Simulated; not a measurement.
# Band extrema and thermoelectric coefficients of SiC (3C polytype, cell built by hand), part 2 of 3

Wanted: the gap, valleys, effective masses and constant-relaxation-time transport of SiC (3C polytype, cell built by hand).

DFT r2SCAN, scalar-relativistic, plane waves, PAW; PAW set soft_1.

So far, gap on the ground-state mesh (eV): step 2 (a first look on a coarse mesh) 1.71; step 3 (relaxing cell and atoms, k-mesh 10×10×10, smearing width 0.02 eV) 1.71. The relaxed cell has a = 4.357 Å (conventional setting).

## 5. Band mesh and path

A mesh of 18×18×18 points at fixed density shows where the extrema lie and feeds the interpolation.

Contents of input.yaml:

```yaml
crystal:
  lattice:
    - [0.0, 2.1783112365, 2.1783112365]
    - [2.1783112365, 0.0, 2.1783112365]
    - [2.1783112365, 2.1783112365, 0.0]
  atoms:
    - { symbol: Si, position: [0.0, 0.0, 0.0] }
    - { symbol: C, position: [0.75, 0.75, 0.75] }
kpoints:
  mp_grid: { grid: [10, 10, 10] }
  band_path:
    path:
      - [[0.0, 0.0, 0.0], [-0.5, -0.5, 0.0], [-0.375, -0.375, 0.25]]
      - [[-0.375, 0.0, 0.375], [0.0, 0.0, 0.0], [0.0, 0.0, 0.5], [-0.5, -0.25, 0.25], [-0.5, -0.5, 0.0]]
    npoints: 8
hamiltonian:
  xc: r2scan
  pseudopotentials: { kind: paw, paw: { folder: soft_1 } }
scf:
  occupations: { method: gaussian, width: 0.01 }
  n_extra_bands: 8
output:
  eigenvalues: true
  boltztrap: { nscf_kmesh: [18, 18, 18] }
checkpoint:
  read: start.run
  write: ck
  compress: false
  write_wavefunctions: false
  write_every: 100000
```

Launch:

```console
> dft run input.yaml --threads 4 --pin off --max-ram 9216MiB --backend cpu --events-out ev --progress --plain --runs-dir out
```

Numbers of over 12 decimals in the logs are rounded to 6 here.

The log of the run:

```text
[...]
Crystal: 2 atoms, lattice volume = 20.672 Å³
Basis set: ecut = 500 eV, 531 PW (Γ), exchange–correlation on 96×96×96 points (64 copies of the dense FFT grid, shifted against one another)
Bands: 12, of which v1, the nominal top of the filled ones, is band 4 counted from 1 (3 counted from 0)
Symmetry: 24 space group operations
[...]
k-points: 47 of 1000 (time reversal used)
[...]
SCF iter   1: F=—  HF=-891.330251 eV  |F-HF|=—  |Δ(HF+E_count)|=         —  Δρ=9.58e-8  dr2=1.50e-12  dr2_τ=1.24e-13  ethr=3.75e-8  ⟨swp⟩=3.1  Hψ=5972  notcnv=0
eigensolver tolerance schedule: the retry pair's looser diagonalisation over-reported the residual by 1996437.26 of it (diagonalisation noise at an unbounded share of the residual, at the tolerance the schedule requests for it); recorded, not acted on — ethr = c·dr2/N_el stays at c = 1.0e-1
[...]
SCF iter   2: F=-891.330251 eV  HF=-891.330251 eV  |F-HF|=1.14e-13  |Δ(HF+E_count)|=  7.60e-10  Δρ=6.21e-8  dr2=6.74e-13  dr2_τ=9.86e-14  ethr=1.00e-12  ⟨swp⟩=4.3  Hψ=1703  notcnv=0
SCF 1 converged in 2 iterations: F = -891.330251 eV  dr2 = 6.74e-13
[...]
NSCF: frozen V_eff on 50 k-points
[...]
SCF converged after 2 iterations
Free energy (F): -891.330251 eV
[...]
Internal energy: -891.330251 eV  (E = F + TS)
E sigma→0 (E₀):  -891.330251 eV
Fermi energy:    10.231912 eV
[...]
--- Band table (eV; the first three rows and the last of 47) ---
  k-point 0: bands = [-6.8167, 9.3764, 9.3764, 9.3764, 16.1743, 17.2277, 17.2277, 17.2277, ... 4 higher]
  k-point 1: bands = [-6.6143, 8.3255, 9.2364, 9.2364, 16.4386, 17.4853, 17.4853, 17.5621, ... 4 higher]
  k-point 2: bands = [-6.0170, 6.1134, 8.9141, 8.9141, 16.1398, 17.8621, 17.8621, 18.8990, ... 4 higher]
  k-point 46: bands = [-1.5296, 2.0120, 4.3926, 4.6681, 14.5362, 18.0814, 20.1184, 21.4029, ... 4 higher]
```

It took 4 s on 4 threads of AMD EPYC (Zen 3), shared host; peak memory 0.34 GiB; 13 s of CPU time.

Electronic bands along the path, in eV, zero at the Fermi level of the run; v1 is the highest filled band, c1 the lowest empty one:

```csv
point,v3,v2,v1,c1,c2
Γ,-0.86,-0.86,-0.86,5.94,7.00
halfway,-4.37,-2.88,-2.88,3.67,6.04
X,-8.91,-4.20,-4.20,0.86,3.97
halfway,-8.75,-5.24,-4.04,1.62,4.98
U,-8.37,-6.59,-3.58,2.68,7.55
jump to K,-8.37,-6.59,-3.58,2.68,7.55
halfway,-5.54,-3.88,-1.42,6.51,7.62
Γ,-0.86,-0.86,-0.86,5.94,7.00
halfway,-5.33,-1.49,-1.49,5.69,7.62
L,-9.69,-1.96,-1.96,5.12,6.89
halfway,-8.95,-4.71,-3.21,4.91,6.99
W,-8.10,-6.04,-5.68,4.86,9.25
halfway,-8.59,-5.09,-5.04,2.60,5.71
X,-8.91,-4.20,-4.20,0.86,3.97
```

The electronic bands as a text plot (rows in eV, shown from -8.9 to 4.0 only):

```
    3.7 |     ++     +     +
    3.2 |
    2.6 |       ++       ++                                  +
    2.1 |               +                                     +
    1.6 |         +    +                                       +
    1.0 |          ++++                                         +
    0.5 |
    0.0 |
   -0.6 |
   -1.1 |**                      ***********
   -1.6 |  **                   *  ***      ****
   -2.2 |  ***                **         **     *****
   -2.7 |     **            **   ****               **
   -3.2 |    *  **         *                          *
   -3.8 |         *    ****     *          *         * *
   -4.3 |     **   ****          **                     *      **
   -4.8 |                     **                      *      **
   -5.4 |              **       *           *          * * **
   -5.9 |       **          **                          * ***
   -6.5 |                ***                             *
   -7.0 |         *           **             **
   -7.5 |                   **
   -8.1 |          **      *                   *        *****
   -8.6 |              ****                            *     ***
         Γ           X  U|K            Γ         L        W     X
```

On this path the gap is indirect, 1.71 eV, with the valence top at Γ and the conduction bottom at X. The least direct gap is 5.05 eV.

## 6. Effective masses

Central differences along 13 directions give the curvature at each extremum. Two step lengths are used, which the caption names.

input.yaml, the sections that differ from step 5:

```yaml
kpoints:
  mp_grid: { grid: [10, 10, 10] }
output:
  eigenvalues: true
  eigenstates:
    kpoints:
      - [0.0, -0.5, -0.5]
      - [0.0, -0.497226488, -0.497226488]
      - [0.002773512, -0.5, -0.497226488]
      - [0.002773512, -0.497226488, -0.5]
      - [0.001961169, -0.498038831, -0.496077662]
      - [-0.001961169, -0.498038831, -0.5]
      - [0.001961169, -0.496077662, -0.498038831]
      - [-0.001961169, -0.5, -0.498038831]
      [... 98 more points cut here ...]
# crystal, hamiltonian, scf, checkpoint: as in step 5
```

The log of the run:

```text
[...]
Crystal: 2 atoms, lattice volume = 20.672 Å³
Basis set: ecut = 500 eV, 531 PW (Γ), exchange–correlation on 96×96×96 points (64 copies of the dense FFT grid, shifted against one another)
Bands: 12, of which v1, the nominal top of the filled ones, is band 4 counted from 1 (3 counted from 0)
Symmetry: 24 space group operations
[...]
k-points: 47 of 1000 (time reversal used)
[...]
SCF iter   2: F=-891.330251 eV  HF=-891.330251 eV  |F-HF|=1.14e-13  |Δ(HF+E_count)|=  7.60e-10  Δρ=6.21e-8  dr2=6.74e-13  dr2_τ=9.86e-14  ethr=1.00e-12  ⟨swp⟩=4.3  Hψ=1703  notcnv=0
SCF 1 converged in 2 iterations: F = -891.330251 eV  dr2 = 6.74e-13
[...]
SCF converged after 2 iterations
Free energy (F): -891.330251 eV
[...]
Internal energy: -891.330251 eV  (E = F + TS)
E sigma→0 (E₀):  -891.330251 eV
Fermi energy:    10.231912 eV
[...]
--- Band table (eV; the first three rows and the last of 47) ---
  k-point 0: bands = [-6.8167, 9.3764, 9.3764, 9.3764, 16.1743, 17.2277, 17.2277, 17.2277, ... 4 higher]
  k-point 1: bands = [-6.6143, 8.3255, 9.2364, 9.2364, 16.4386, 17.4853, 17.4853, 17.5621, ... 4 higher]
  k-point 2: bands = [-6.0170, 6.1134, 8.9141, 8.9141, 16.1398, 17.8621, 17.8621, 18.8990, ... 4 higher]
  k-point 46: bands = [-1.5296, 2.0120, 4.3926, 4.6681, 14.5362, 18.0814, 20.1184, 21.4029, ... 4 higher]
```

The job ended after 2.7 s (4 threads; peak memory 0.34 GiB; 8.3 s of CPU time).

Numbers from this step:

| Property | Result |
| --- | --- |
| gap | 1.711 eV |
| least direct gap at the extrema | 5.052 eV |

Principal masses from central differences at 0.008 and 0.03 1/Å; none where several bands meet, where no mass tensor could be fitted or where the gap at the point is too small for a parabola. Band extrema:

```
      band  point  k1    k2    k3  valleys in the zone  degeneracy  E - E_VBM (eV)  direct gap there (eV)  m1 (m_e)  m2 (m_e)  m3 (m_e)  DOS mass of one valley (m_e)  conductivity mass (m_e)  non-parabolicity (1/eV)
conduction      X   0  -0.5  -0.5                    3           1           1.711                  5.052     0.226     0.226     0.641                          0.32                    0.288                        -
   valence      Γ   0     0     0                    1           3               0                  6.798         -         -         -                             -                        -                        -
```

Cartesian directions of the cell. Directional masses, by row:

| band | point | branch from the edge | offset from the edge (eV) | m along 100 (m_e) | m along 010 (m_e) | m along 001 (m_e) | m along 110 (m_e) | m along 101 (m_e) | m along 011 (m_e) | m along 111 (m_e) |
| --- | --- | --- | --- | --- | --- | --- | --- | --- | --- | --- |
| conduction | X | 1 | 0 | 0.641 | 0.226 | 0.226 | 0.334 | 0.334 | 0.226 | 0.288 |
| valence | Γ | 1 | 0 | 0.571 | 0.571 | 0.571 | 13.5 | 13.5 | 13.5 | 1.58 |
| valence | Γ | 2 | 0 | 0.571 | 0.571 | 0.571 | 0.571 | 0.571 | 0.571 | 1.58 |
| valence | Γ | 3 | 0 | 0.354 | 0.354 | 0.354 | 0.222 | 0.222 | 0.222 | 0.198 |

Band alignment, in eV, zero at the valence-band maximum:

```csv
,energy (eV)
conduction X,1.71
valence Γ,0.00
valence Γ,0.00
valence Γ,0.00
```

The refined gap is 1.711 eV, within a few meV of the value on the ground-state mesh. The valence top is threefold here, which spin–orbit coupling would split.

(Part 2 of 3 ends here.)

[Launcher and loader lines and one remark on files are left out of these logs.]

[Logs are printed without paths, hosts, clocks, repeated set-up lines and the standing remarks that a program may print on its own settings, such as how far it seeks lower states.]

[Hosts, paths, dates, database ids (printed as entryN), source tags and the programs' standing remarks are cut or masked in the printed files.]
